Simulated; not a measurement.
# SnTe (Fm-3m): modes against uniaxial strain along [001]

Aim: how do the optical modes of SnTe (Fm-3m) shift and split under this strain?

Method: DFT LDA, scalar-relativistic, plane waves, PAW; PAW set soft_1.

The database entry behind the starting cell differs from later determinations by our own check (about 0.3 % short), so it need not match the best structure at ambient conditions.

### Step 1. Set-up

It takes space group Fm-3m (No. 225, cubic). Conventional cell: a = 6.302 Å, b = 6.302 Å, c = 6.302 Å, α = 90.00°, β = 90.00°, γ = 90.00°. Nearest to Sn lie 6 Te at 3.15 Å. Te has 6 Sn at 3.15 Å nearest. Farther neighbours and most contacts between anions are not listed.

### Step 2. Bringing the structure to rest

Harmonic phonons are second derivatives at a point where the forces vanish, and they are wanted at zero stress, so atoms and cell are relaxed first.

input.yaml reads:

```yaml
crystal:
  lattice:
    - [0.0, 3.15085, 3.15085]
    - [3.15085, 0.0, 3.15085]
    - [3.15085, 3.15085, 0.0]
  atoms:
    - { symbol: Sn, position: [0.0, 0.0, 0.0] }
    - { symbol: Te, position: [0.5, 0.5, 0.5] }
kpoints:
  mp_grid: { grid: [10, 10, 10] }
hamiltonian:
  xc: lda
  pseudopotentials: { kind: paw, paw: { folder: soft_1 }, xc_functional: pbe }
scf:
  occupations: { method: gaussian, width: 0.01 }
output:
  forces: true
  stress: true
  eigenvalues: true
relax:
  adjacent_minimum: "off"
  f_tol: 0.005
  max_steps: 80
  cell: { stress_tol: 0.05 }
```

Started as:

```console
> dft run input.yaml --threads 4 --pin off --max-ram 10240MiB --backend cpu --events-out ev --progress --plain --runs-dir out
```

Numbers of over 12 decimals in the logs are rounded to 6 here.

The log of the run:

```text
Engine: dft, aarch64-unknown-linux-gnu
Pseudopotentials: kind: paw
Pseudopotential: Sn, paw, valence charge 14, recommended cutoff 420 eV (normal), soft_1/Sn.paw
Pseudopotential: Te, paw, valence charge 16, recommended cutoff 420 eV (normal), soft_1/Te.paw
Functional definition: SPW92
  exchange = slater_x
  correlation = pw_c
Crystal: 2 atoms, lattice volume = 62.562 Å³
Basis set: ecut = 420 eV, 1243 PW (Γ)
Bands: 19, of which v1, the nominal top of the filled ones, is band 15 counted from 1 (14 counted from 0)
Symmetry: 48 space group operations
Space group: Fm-3m (ITA 225), of the structure as read, at distance tolerance 4.0e-5 Å
k-points: 47 of 1000
Non-local potential: Sn, projectors of the file, l = 0: 2, l = 1: 2, l = 2: 2, l = 3: 1
Non-local potential: Te, projectors of the file, l = 0: 2, l = 1: 2, l = 2: 2, l = 3: 1
PAW form: soft (Blöchl's): semilocal exchange-correlation on the pseudo side does not see the compensation charge
PAW frozen core: Sn, regenerated for the run's functional, and the local potential with it (the file was generated under x = pbe(κ = 0.804, μ = 0.219515), c = pbe(β = 0.066725))
PAW frozen core: Te, regenerated for the run's functional, and the local potential with it (the file was generated under x = pbe(κ = 0.804, μ = 0.219515), c = pbe(β = 0.066725))
PAW one-centre angular grid: Sn, 590 points (default); XC on 64 Gauss nodes
PAW one-centre angular grid: Te, 590 points (default); XC on 64 Gauss nodes
Initial density: superposition of atomic densities (chi_scale 0.1, normalization cell, long waves kept (reshape's long-wave potential 0.00 eV rms))
Initial wavefunctions: pseudopotential atomic-orbital guess
Functional: x = slater, c = lda
SCF iter   1: F=—  HF=-12707.416637 eV  |F-HF|=—  |Δ(HF+E_count)|=         —  Δρ=1.06e-2  dr2=7.94e-2  ethr=3.10e-3  ⟨swp⟩=7.5  Hψ=5309  notcnv=0
preconditioner: auto → none  [insulator: Δε(μ)=0.094 eV  Ē_g=8.695 eV  σ=0.010 eV  W_gap=1.00  n_scr=14 (ndim 8)  ℏωp=14.8 eV  f_vac=0.000  D(μ)=0.00/eV (n_scr^D=0)  ε∞_Penn≈3.9]
SCF iter   2: F=—  HF=-12707.402854 eV  |F-HF|=—  |Δ(HF+E_count)|=   1.38e-2  Δρ=5.01e-3  dr2=1.89e-2  ethr=2.65e-4  ⟨swp⟩=2.1  Hψ=1541  notcnv=0
SCF iter   3: F=—  HF=-12707.400838 eV  |F-HF|=—  |Δ(HF+E_count)|=   2.02e-3  Δρ=3.91e-4  dr2=5.73e-5  ethr=6.31e-5  ⟨swp⟩=3.1  Hψ=1469  notcnv=0
SCF iter   4: F=—  HF=-12707.400880 eV  |F-HF|=—  |Δ(HF+E_count)|=   4.16e-5  Δρ=1.37e-4  dr2=4.39e-6  ethr=1.91e-7  ⟨swp⟩=2.1  Hψ=1675  notcnv=0
SCF iter   5: F=—  HF=-12707.400880 eV  |F-HF|=—  |Δ(HF+E_count)|=   1.35e-7  Δρ=2.19e-5  dr2=2.65e-7  ethr=1.46e-8  ⟨swp⟩=2.0  Hψ=1595  notcnv=0
SCF iter   6: F=-12707.400880 eV  HF=-12707.400880 eV  |F-HF|=2.02e-8  |Δ(HF+E_count)|=   1.71e-7  Δρ=5.10e-6  dr2=1.22e-8  ethr=3.33e-10  ⟨swp⟩=6.6  Hψ=4552  notcnv=0
SCF 1 converged in 6 iterations: F = -12707.400880 eV  dr2 = 1.22e-8
  greatest PAW one-centre occupation: 0.999 electrons in one spin orbital (limit 2), on the Te atom at site 1 (counted from 0), in its partial waves of l = 2
relax step   1: F+E_penalty+E_count = -12707.40087974 eV  Δ(F+E_penalty+E_count) = +0.000e0 eV  max|allowed force component| = 1.295e-29 eV/Å  Δτ_max = 0.0000 Å  P = -1.497 GPa  Ω = 62.562 Å³  (6 SCF iters, dr2 threshold 1.00e-7 eV, accepted)
Crystal: 2 atoms, lattice volume = 59.871 Å³
Basis set: ecut = 420 eV, 1211 PW (Γ)
Initial density: handed on by an earlier stage of this run
Initial wavefunctions: those handed on with the density
iter 1 solved again at ethr=5.54e-6 eV; its pass at ethr=3.10e-3 eV (dr2=1.66e-3 eV) is discarded
SCF iter   1: F=—  HF=-12707.409728 eV  |F-HF|=—  |Δ(HF+E_count)|=         —  Δρ=1.20e-3  dr2=1.67e-3  ethr=5.54e-6  ⟨swp⟩=2.7  Hψ=6496  notcnv=0
preconditioner: auto → none  [insulator: Δε(μ)=0.237 eV  Ē_g=8.862 eV  σ=0.010 eV  W_gap=1.00  n_scr=14 (ndim 8)  ℏωp=15.2 eV  f_vac=0.003  D(μ)=0.00/eV (n_scr^D=0)  ε∞_Penn≈3.9]
SCF iter   2: F=—  HF=-12707.409335 eV  |F-HF|=—  |Δ(HF+E_count)|=   3.94e-4  Δρ=5.88e-4  dr2=3.64e-4  ethr=5.54e-6  ⟨swp⟩=2.0  Hψ=1093  notcnv=0
SCF iter   3: F=—  HF=-12707.409252 eV  |F-HF|=—  |Δ(HF+E_count)|=   8.22e-5  Δρ=5.02e-5  dr2=1.53e-6  ethr=1.21e-6  ⟨swp⟩=2.0  Hψ=1268  notcnv=0
SCF iter   4: F=—  HF=-12707.409257 eV  |F-HF|=—  |Δ(HF+E_count)|=   4.28e-6  Δρ=1.16e-5  dr2=3.44e-8  ethr=5.11e-9  ⟨swp⟩=2.1  Hψ=1365  notcnv=0
iter 5 did not close the SCF: its close was put off for the readings that it lacked (scf_convergence_deferred on its scf_iter line)
SCF iter   5: F=-12707.409257 eV  HF=-12707.409257 eV  |F-HF|=6.77e-9  |Δ(HF+E_count)|=   1.36e-8  Δρ=2.59e-6  dr2=6.12e-9  ethr=1.15e-10  ⟨swp⟩=2.2  Hψ=1432  notcnv=0
SCF iter   6: F=-12707.409257 eV  HF=-12707.409257 eV  |F-HF|=2.73e-11  |Δ(HF+E_count)|=   3.10e-9  Δρ=3.57e-7  dr2=6.87e-11  ethr=2.04e-11  ⟨swp⟩=2.1  Hψ=3173  notcnv=0
SCF 2 converged in 6 iterations: F = -12707.409257 eV  dr2 = 6.87e-11
relax step   2: F+E_penalty+E_count = -12707.40925671 eV  Δ(F+E_penalty+E_count) = -8.377e-3 eV  max|allowed force component| = 6.232e-29 eV/Å  Δτ_max = 0.0000 Å  P = +0.641 GPa  Ω = 59.871 Å³  energy of the carried Pulay correction = +4.559e-4 eV  (6 SCF iters, dr2 threshold 2.00e-7 eV, accepted)
Crystal: 2 atoms, lattice volume = 60.653 Å³
iter 1 solved again at ethr=6.60e-7 eV; its pass at ethr=3.10e-3 eV (dr2=1.98e-4 eV) is discarded
SCF iter   1: F=—  HF=-12707.410622 eV  |F-HF|=—  |Δ(HF+E_count)|=         —  Δρ=3.64e-4  dr2=1.53e-4  ethr=6.60e-7  ⟨swp⟩=3.0  Hψ=6534  notcnv=0
preconditioner: auto → none  [insulator: Δε(μ)=0.195 eV  Ē_g=8.803 eV  σ=0.010 eV  W_gap=1.00  n_scr=14 (ndim 8)  ℏωp=15.1 eV  f_vac=0.006  D(μ)=0.00/eV (n_scr^D=0)  ε∞_Penn≈3.9]
SCF iter   2: F=—  HF=-12707.410587 eV  |F-HF|=—  |Δ(HF+E_count)|=   3.53e-5  Δρ=1.75e-4  dr2=3.21e-5  ethr=5.09e-7  ⟨swp⟩=1.1  Hψ=899  notcnv=0
iter 3 did not close the SCF: its close was put off for the readings that it lacked (scf_convergence_deferred on its scf_iter line)
SCF iter   3: F=-12707.410579 eV  HF=-12707.410579 eV  |F-HF|=8.91e-9  |Δ(HF+E_count)|=   7.54e-6  Δρ=1.58e-5  dr2=5.49e-8  ethr=1.07e-7  ⟨swp⟩=2.0  Hψ=1065  notcnv=0
iter 4 did not close the SCF: its close was put off for the readings that it lacked (scf_convergence_deferred on its scf_iter line)
SCF iter   4: F=-12707.410579 eV  HF=-12707.410579 eV  |F-HF|=2.27e-10  |Δ(HF+E_count)|=   2.55e-8  Δρ=4.97e-6  dr2=7.57e-9  ethr=1.83e-10  ⟨swp⟩=2.6  Hψ=1631  notcnv=0
iter 5 did not close the SCF: its close was put off for the readings that it lacked (scf_convergence_deferred on its scf_iter line)
SCF iter   5: F=-12707.410579 eV  HF=-12707.410579 eV  |F-HF|=6.98e-10  |Δ(HF+E_count)|=   3.01e-9  Δρ=8.40e-7  dr2=7.99e-10  ethr=2.52e-11  ⟨swp⟩=2.0  Hψ=1598  notcnv=0
SCF iter   6: F=-12707.410579 eV  HF=-12707.410579 eV  |F-HF|=8.37e-11  |Δ(HF+E_count)|=  2.18e-10  Δρ=2.54e-7  dr2=9.62e-11  ethr=2.66e-12  ⟨swp⟩=1.0  Hψ=2699  notcnv=0
SCF 3 converged in 6 iterations: F = -12707.410579 eV  dr2 = 9.62e-11
relax step   3: F+E_penalty+E_count = -12707.41057932 eV  Δ(F+E_penalty+E_count) = -1.323e-3 eV  max|allowed force component| = 3.300e-29 eV/Å  Δτ_max = 0.0000 Å  P = -0.035 GPa  Ω = 60.653 Å³  energy of the carried Pulay correction = +3.200e-4 eV  (6 SCF iters, dr2 threshold 2.00e-7 eV, accepted)
Initial wavefunctions: pseudopotential atomic-orbital guess (no wavefunctions were taken with the density)
iter 1 solved again at ethr=3.78e-7 eV; its pass at ethr=3.10e-3 eV (dr2=1.13e-4 eV) is discarded
SCF iter   1: F=—  HF=-12707.410270 eV  |F-HF|=—  |Δ(HF+E_count)|=         —  Δρ=3.01e-5  dr2=1.02e-7  ethr=3.78e-7  ⟨swp⟩=3.0  Hψ=7804  notcnv=0
eigensolver tolerance schedule: the retry pair's looser diagonalisation over-reported the residual by 1107.40 of it (diagonalisation noise at 0.16 of the residual, at the tolerance the schedule requests for it); recorded, not acted on — ethr = c·dr2/N_el stays at c = 1.0e-1
preconditioner: auto → none  [insulator: Δε(μ)=0.196 eV  Ē_g=8.802 eV  σ=0.010 eV  W_gap=1.00  n_scr=14 (ndim 8)  ℏωp=15.1 eV  f_vac=0.004  D(μ)=0.00/eV (n_scr^D=0)  ε∞_Penn≈3.9]
SCF iter   2: F=—  HF=-12707.410271 eV  |F-HF|=—  |Δ(HF+E_count)|=   1.48e-6  Δρ=1.33e-5  dr2=1.78e-8  ethr=3.41e-10  ⟨swp⟩=2.1  Hψ=1610  notcnv=0
SCF iter   3: F=—  HF=-12707.410271 eV  |F-HF|=—  |Δ(HF+E_count)|=   5.81e-9  Δρ=2.68e-6  dr2=6.65e-10  ethr=5.93e-11  ⟨swp⟩=2.4  Hψ=1575  notcnv=0
SCF iter   4: F=—  HF=-12707.410271 eV  |F-HF|=—  |Δ(HF+E_count)|=  5.06e-10  Δρ=3.60e-7  dr2=3.25e-11  ethr=2.22e-12  ⟨swp⟩=2.1  Hψ=1561  notcnv=0
iter 5 did not close the SCF: its close was put off for the readings that it lacked (scf_convergence_deferred on its scf_iter line)
SCF iter   5: F=-12707.410271 eV  HF=-12707.410271 eV  |F-HF|=3.64e-12  |Δ(HF+E_count)|=  7.28e-12  Δρ=5.09e-8  dr2=1.18e-12  ethr=1.00e-12  ⟨swp⟩=1.0  Hψ=893  notcnv=0
SCF iter   6: F=-12707.410271 eV  HF=-12707.410271 eV  |F-HF|=0.00e0  |Δ(HF+E_count)|=    0.00e0  Δρ=7.64e-9  dr2=1.94e-14  ethr=1.00e-12  ⟨swp⟩=4.5  Hψ=3690  notcnv=0
SCF 4 converged in 6 iterations: F = -12707.410271 eV  dr2 = 1.94e-14
relax step   4: F+E_penalty+E_count = -12707.41027129 eV  Δ(F+E_penalty+E_count) = +3.080e-4 eV  max|allowed force component| = 4.523e-29 eV/Å  Δτ_max = 0.0000 Å  P = -0.036 GPa  Ω = 60.653 Å³  stress off target by 3.64e-2 GPa  SCF on the basis re-selected at this cell (its energy is not comparable with the rows above)  (6 SCF iters)
basis re-selected at this cell: Δ(F+E_penalty+E_count) = +3.080e-4 eV, ΔP = -0.002 GPa vs the last step (what re-selecting the basis moved, of the pressure what is left beyond the Pulay correction that the steps carried, after the strain that the cell walked since its last selection, with what the two solves' SCF thresholds leave and, on support functions, any second-order correction that the steps lacked; it is no m [...]
SCF converged after 6 iterations
Free energy (F): -12707.410271 eV
Harris-Foulkes:  -12707.410271 eV  (|F-HF|=0.00e0)
Internal energy: -12707.410271 eV  (E = F + TS)
E sigma→0 (E₀):  -12707.410271 eV
Fermi energy:    9.866454 eV
--- Per-component energies (eV) ---
  E_band       = -348.634300
  E_kinetic    = 341.859791
  E_local      = -2645.106820  (includes V_loc(G=0)·N_el)
  E_nonlocal   = 221.394432
  E_hartree    = 1319.916751
  E_xc         = -247.653275
  E_vxc        = -184.388753  (∫ρ·V_xc dr)
  E_paw        = -8743.051164  (= ΣΔE_a)
  E_vpaw       = -722.226802  (= ΣTr[D̂ρ^β])
  E_aug_tail   = 0.000349  (compensation charges beyond the density's cutoff)
  E_ewald      = -2955.873869
  E_core_change = 1.103533  (= ΣΔE_core)
  E_smearing   = -0.000000  (= −TS)
  E_closure    = -0.000000  (closes the sum)
  Σ components = -12707.410271   (vs F -12707.410271, Δ=0.00e0)
--- Forces (eV/Å), atoms counted from 1 ---
  atom   1  Sn    -0.00000000     0.00000000     0.00000000
  atom   2  Te     0.00000000     0.00000000     0.00000000
  max |Σ_I F_I| component: 7.78e-29 eV/Å
--- Stress (GPa, compression-positive) ---
       -0.036376      -0.000000      -0.000000
       -0.000000      -0.036376      -0.000000
       -0.000000      -0.000000      -0.036376
  P = ⅓ Tr σ = -0.0364 GPa (-0.364 kbar)
--- Band table (eV; the first three rows and the last of 47) ---
  k-point 0: bands = [... 11 lower, 5.1161, 7.6415, 7.6415, 7.6415, 13.1979, 13.1979, 13.1979, 14.6239]
  k-point 1: bands = [... 11 lower, 4.6008, 7.6567, 7.6567, 8.0124, 12.7221, 12.7221, 12.7401, 14.5285]
  k-point 2: bands = [... 11 lower, 3.5740, 7.7099, 7.7099, 8.6176, 11.8293, 11.8293, 11.8826, 14.6717]
  k-point 46: bands = [... 11 lower, 2.3554, 4.5791, 5.1374, 8.4824, 11.2619, 13.7288, 15.1598, 15.5438]
--- Relaxed structure (3 steps of the walk, 3 accepted, 1 SCFs on fresh bases) ---
  F+E_penalty+E_count = -12707.41027129 eV   max|allowed force component| = 4.523e-29 eV/Å   (the final SCF, on the basis selected at the relaxed cell)
  cell:  # Å, volume = 60.6529 Å³
    - [0, 3.118463, 3.118463]
    - [3.118463, 0, 3.118463]
    - [3.118463, 3.118463, 0]
  atoms:
    - { symbol: Sn, position: [0, 0, 0] }
    - { symbol: Te, position: [0.500000, 0.500000, 0.500000] }
```

Run time: 4.5 s. Hardware: 4 threads of Arm Neoverse V1, shared host; peak memory 0.37 GiB.

Relaxation path:

| step | energy less that of the first step (eV) | largest force component (eV/Å) | pressure (GPa) | volume (Å³) |
| --- | --- | --- | --- | --- |
| 1 | 0.0000 | 0.0000 | -1.50 | 62.56 |
| 2 | -0.0084 | 0.0000 | 0.64 | 59.87 |
| 3 | -0.0097 | 0.0000 | -0.03 | 60.65 |
| 4* | -0.0094 | 0.0000 | -0.04 | 60.65 |

Relaxation steps marked * repeat the geometry before them on a plane-wave basis chosen anew for their cell, so energy and pressure can jump there.

Forces are held to the 48 operations that the run works with; a distortion that breaks them can't arise in this run.

| conventional cell, symmetrised | before | after | change |
| --- | --- | --- | --- |
| a (Å) | 6.302 | 6.237 | -1.0 % |
| b (Å) | 6.302 | 6.237 | -1.0 % |
| c (Å) | 6.302 | 6.237 | -1.0 % |
| volume (Å³/atom) | 31.28 | 30.33 | -3.1 % |

The relaxed structure:

```cif
data_structure
_symmetry_space_group_name_H-M 'P 1'
_symmetry_Int_Tables_number 1
_cell_length_a 4.4102
_cell_length_b 4.4102
_cell_length_c 4.4102
_cell_angle_alpha 60.000
_cell_angle_beta 60.000
_cell_angle_gamma 60.000
_cell_volume 60.65
loop_
_atom_site_label
_atom_site_type_symbol
_atom_site_fract_x
_atom_site_fract_y
_atom_site_fract_z
_atom_site_occupancy
Sn1 Sn 0.00000 0.00000 0.00000 1
Te2 Te 0.50000 0.50000 0.50000 1
```

This step gave:

```yaml
pressure: -0.03638 GPa
gap_on_the_k_mesh: 0.1962 eV
volume_per_atom: 30.33 Å³
```

In this step the volume went from 31.28 to 30.33 Å³/atom.

### Step 3. Tight relaxation

Phonons need small forces and stress, so the relaxation is finished with tight tolerances on 12×12×12 k points.

input.yaml, the sections that differ from step 2:

```yaml
crystal:
  lattice:
    - [0.0, 3.1184625018, 3.1184625018]
    - [3.1184625018, 0.0, 3.1184625018]
    - [3.1184625018, 3.1184625018, 0.0]
  atoms:
    - { symbol: Sn, position: [0.0, 0.0, 0.0] }
    - { symbol: Te, position: [0.5, 0.5, 0.5] }
kpoints:
  mp_grid: { grid: [12, 12, 12] }
relax:
  adjacent_minimum: "off"
  f_tol: 0.001
  max_steps: 60
  cell: { stress_tol: 0.01 }
# hamiltonian, scf, output: as in step 2
```

The log of the run:

```text
[...]
Crystal: 2 atoms, lattice volume = 60.653 Å³
Basis set: ecut = 420 eV, 1243 PW (Γ)
Bands: 19, of which v1, the nominal top of the filled ones, is band 15 counted from 1 (14 counted from 0)
Symmetry: 48 space group operations
[...]
k-points: 72 of 1728
[...]
k-point 71: bands = [... 11 lower, 2.2951, 4.8490, 4.8490, 9.0360, 10.6562, 14.4889, 14.4889, 16.0013]
--- Relaxed structure (3 steps of the walk, 3 accepted, 1 SCFs on fresh bases) ---
[...]
cell:  # Å, volume = 60.6169 Å³
    - [0, 3.117845, 3.117845]
    - [3.117845, 0, 3.117845]
    - [3.117845, 3.117845, 0]
  atoms:
    - { symbol: Sn, position: [0, 0, 0] }
    - { symbol: Te, position: [0.5, 0.5, 0.5] }
[key lines of the parts left out:]
SCF converged after 9 iterations
Free energy (F): -12707.410450 eV
Fermi energy:    9.876847 eV
P = ⅓ Tr σ = -0.0001 GPa (-0.001 kbar)
```

It took 6.5 s on 4 threads; peak memory 0.4 GiB.

Little changed from the start: no atom moved by 0.005 Å and no cell edge by 0.1 %.

This step gave:

```
pressure          : -5.90e-5 GPa
gap on the k-mesh : 0.1982 eV
volume per atom   : 30.31 Å³
```

The forces vanish by symmetry and the pressure is 0.000 GPa, within the tolerances set. The cell now holds 30.31 Å³/atom.

### Step 4. Modes at rest

Phonons follow from the second derivative of the energy, found here by linear response.

The modes at rest are the reference of the series.

input.yaml, the sections that differ from step 3:

```yaml
crystal:
  lattice:
    - [0.0, 3.117845228, 3.117845228]
    - [3.117845228, 0.0, 3.117845228]
    - [3.117845228, 3.117845228, 0.0]
  atoms:
    - { symbol: Sn, position: [0.0, 0.0, 0.0] }
    - { symbol: Te, position: [0.5, 0.5, 0.5] }
output:
  eigenvalues: true
phonons:
  method: dfpt
# kpoints, hamiltonian, scf: as in step 3
# relax: removed
```

The log of the run:

```text
[...]
Crystal: 2 atoms, lattice volume = 60.617 Å³
Basis set: ecut = 420 eV, 1243 PW (Γ), exchange–correlation on 60×60×60 points (8 copies of the dense FFT grid, shifted against one another)
Bands: 19, of which v1, the nominal top of the filled ones, is band 15 counted from 1 (14 counted from 0)
Symmetry: 48 space group operations
k-points: 163 of 1728 (irreducible under 8 space group operations, time reversal used)
[...]
SCF iter   1: F=—  HF=-12707.424404 eV  |F-HF|=—  |Δ(HF+E_count)|=         —  Δρ=1.07e-2  dr2=7.35e-2  ethr=3.10e-3  ⟨swp⟩=7.7  Hψ=18771  notcnv=0
[...]
SCF iter   8: F=-12707.410451 eV  HF=-12707.410451 eV  |F-HF|=5.46e-12  |Δ(HF+E_count)|=  2.91e-11  Δρ=7.40e-8  dr2=3.54e-12  ethr=1.00e-12  ⟨swp⟩=7.5  Hψ=16977  notcnv=0
SCF 1 converged in 8 iterations: F = -12707.410451 eV  dr2 = 3.54e-12
[...]
DFPT response loops at Γ: preconditioner auto → Resta (q_TF=auto, 2.426 Å⁻¹)  ε∞=17.4 (no band partly filled); β = 1.00, the filter's whole step (`scf.mixing.beta` (0.50) is not read by the response loops at its default; to damp them type it under 1.00, their step now; it binds the ground state too); Broyden in place of MSR1
SCF converged after 8 iterations
Free energy (F): -12707.410451 eV
[...]
Internal energy: -12707.410451 eV  (E = F + TS)
E sigma→0 (E₀):  -12707.410451 eV
Fermi energy:    9.876847 eV
[...]
--- Band table (eV; the first three rows and the last of 163) ---
  k-point 0: bands = [... 11 lower, 5.1288, 7.6497, 7.6497, 7.6497, 13.2091, 13.2091, 13.2091, 14.6324]
  k-point 1: bands = [... 11 lower, 4.7537, 7.6601, 7.6601, 7.9243, 12.8618, 12.8618, 12.8751, 14.5520]
  k-point 2: bands = [... 11 lower, 3.9457, 7.6953, 7.6953, 8.4343, 12.1447, 12.1447, 12.1860, 14.5775]
  k-point 162: bands = [... 11 lower, 2.2951, 4.8490, 4.8490, 9.0360, 10.6562, 14.4889, 14.4889, 16.0013]
--- Phonons (Γ-DFPT): 2 representative perturbations + reference, on 163 of 1728 k-points (Σ response iterations 6) ---
  k mesh reduced under 8 symmetry operations, with k and −k counted as one. Each operation leaves every solved perturbation unchanged. A smaller set is not used because it would not reduce the number of displacements times k-points to solve
  ASR residual: 8.245e-5 → 0.000e0 eV/Å²; symmetrization residual: 1.134e-5 eV/Å²
  ASR residual per site (eV/Å²): 8.25e-5 2.47e-5
  Γ frequencies (cm⁻¹): 0.00 0.00 0.00 28.68 28.68 28.68
  non-analytic LO–TO correction: not included (Born effective charges unavailable; polar crystals: no LO–TO splitting at Γ)
```

It took 15 s on 4 threads; peak memory 0.77 GiB; 54 s of CPU time.

This step gave:

| Quantity | Value |
| --- | --- |
| sum-rule residual before enforcement | 8.25e-5 eV/Å² |
| point group | m-3m |
| highest optical mode at the zone centre (no LO-TO term) | 28.68 cm⁻¹ |
| lowest optical zone-centre mode | 28.68 cm⁻¹ |

Without the LO-TO term. Patterns of degenerate modes are one choice out of their space. The modes at Γ (shares of kinetic energy by element, %):

| mode | frequency (cm⁻¹) | symmetry | Sn % | Te % |
| --- | --- | --- | --- | --- |
| 1 | 0.0 | acoustic | 48 | 52 |
| 2 | 0.0 | acoustic | 48 | 52 |
| 3 | 0.0 | acoustic | 48 | 52 |
| 4 | 28.7 | T1u | 52 | 48 |
| 5 | 28.7 | T1u | 52 | 48 |
| 6 | 28.7 | T1u | 52 | 48 |

Displacements in mode 4 (28.7 cm⁻¹), the largest set to 1:
```
Sn1  0.00  0.00  1.00
Te2  0.00  0.00 -0.93
```

Before it was imposed, the acoustic sum rule was missed by 8.2e-5 eV/Å². Small misses are needed for a sound result but don't prove that mesh and cutoff are converged. The lowest optical mode is real, 28.7 cm⁻¹.

(Continued in part 2 of 2.)

[Logs are printed without paths, hosts, clocks, repeated set-up lines and the standing remarks that a program may print on its own settings, such as how far it seeks lower states.]

[Hosts, paths, dates, database ids (printed as entryN), source tags and the programs' standing remarks are cut or masked in the printed files.]
